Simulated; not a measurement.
# Calculated records

```
! title: Simulated STM of Al(100)-(3x1) missing row
! method: plane-wave DFT, PBEsol, built-in PAW; Tersoff-Hamann images (and 3 further levels or steps)
! program: unnamed code
! settings of one run: cutoff 420 eV, 8×20×1 k-mesh, smearing width 0.05 eV, surface Al(100)-(3x1) missing row, biases (-0.1, -0.5, -1, 0.1, 0.5, 1) V, heights (2.5, 4) Å
! cost: 6 runs, 16 min in all on 2 threads of Arm Neoverse N1, shared host (the runs of this entry)
! notes: The program’s warnings: xc potential rough in thin density. Windows of 0.1 eV or less hold few states of the mesh, so their images are sensitive to sampling. The in-plane cell was held at the value typed in, not relaxed.
! work function: 4.28 eV
! filled states, sample bias -0.1 V, setpoint the mean density at 4 Å: corrugation 0.46 Å, highest over Al
! filled states, sample bias -0.5 V, setpoint the mean density at 4 Å: corrugation 0.60 Å, highest over Al
! filled states, sample bias -1 V, setpoint the mean density at 4 Å: corrugation 0.77 Å, highest over Al
! empty states, sample bias +0.1 V, setpoint the mean density at 4 Å: corrugation 0.98 Å, highest over Al
! empty states, sample bias +0.5 V, setpoint the mean density at 4 Å: corrugation 0.57 Å, highest over Al
! empty states, sample bias +1 V, setpoint the mean density at 4 Å: corrugation 0.54 Å, highest over Al
CELL_PARAMETERS angstrom
8.59135 0.00000 0.00000
0.00000 2.86378 0.00000
0.00000 0.00000 23.07500
ATOMIC_POSITIONS crystal
Al 0.16667 0.50000 0.36836
Al 0.50000 0.50000 0.36836
Al 0.83333 0.50000 0.36836
Al 0.00000 0.00000 0.45612
Al 0.33333 0.00000 0.45612
Al 0.66667 0.00000 0.45612
Al 0.16667 0.50000 0.54006
Al 0.50440 0.50000 0.54793
Al 0.82893 0.50000 0.54793
Al 0.00892 0.00000 0.62846
Al 0.32441 0.00000 0.62846
```

[Logs are printed without paths, hosts, clocks, repeated set-up lines and the standing remarks that a program may print on its own settings, such as how far it seeks lower states.]

[Hosts, paths, dates, database ids (printed as entryN), source tags and the programs' standing remarks are cut or masked in the printed files.]
